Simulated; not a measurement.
# Calculated records

**Pb2C (model cell, started as cuprite): from the cell to its phonons**

It takes space group Pn-3m (No. 224, cubic). The conventional cell has a = 5.312 Å, b = 5.312 Å, c = 5.312 Å, α = 90.00°, β = 90.00°, γ = 90.00°. C has 4 Pb at 2.30 Å nearest. Pb has 2 C at 2.30 Å nearest. Farther neighbours are not listed.

```
method                                                  : DFT PBEsol, scalar-relativistic, plane waves, PAW
program                                                 : unnamed code
settings of one run                                     : cutoff 420 eV, 6×6×6 k-mesh, 2×2×2 q-mesh, Methfessel-Paxton occupations, smearing width 0.15 eV
cost                                                    : 4 runs, 1.7 min in all on 8 threads of Arm Neoverse V2, shared host (the runs of this entry)
notes                                                   : The structure was built from a prototype and need not be the compound’s stable phase. The program’s warnings: phonon interpolation lacks quadrupole term and vibrations at or below zero. With no gap, or one that is small against the smearing, the frequencies hang on the k mesh and the smearing, most of all near Kohn anomalies. Spin-orbit coupling is left out, which can matter for the heavy elements here. The starting cell was built on a prototype and not taken from a measurement, so the phase need not exist. These are harmonic frequencies at zero temperature: [rest of the remark cut]
space group after relaxation (within 0.01 Å)            : Pn-3m
volume per atom                                         : 25.0 Å³
electronic character                                    : no gap on this mesh
highest optical mode at the zone centre (no LO-TO term) : 353 cm⁻¹
lowest optical zone-centre mode                         : -101 cm⁻¹
lowest mode on the q mesh (acoustic modes at Γ apart)   : -279 cm⁻¹
highest frequency on the path or at a solved wavevector : 418 cm⁻¹
imaginary modes on the 2×2×2 q mesh                     : yes
```

Modes are clearly imaginary (beyond 10i cm⁻¹) at 4 of the 4 irreducible wavevectors, most at q = (0, -0.5, -0.5) (278.5i cm⁻¹), so this structure is not a minimum of the energy. The optical modes at Γ span -101 to 353 cm⁻¹ (negative means imaginary).

[Logs are printed without paths, hosts, clocks, repeated set-up lines and the standing remarks that a program may print on its own settings, such as how far it seeks lower states.]

[Hosts, paths, dates, database ids (printed as entryN), source tags and the programs' standing remarks are cut or masked in the printed files.]
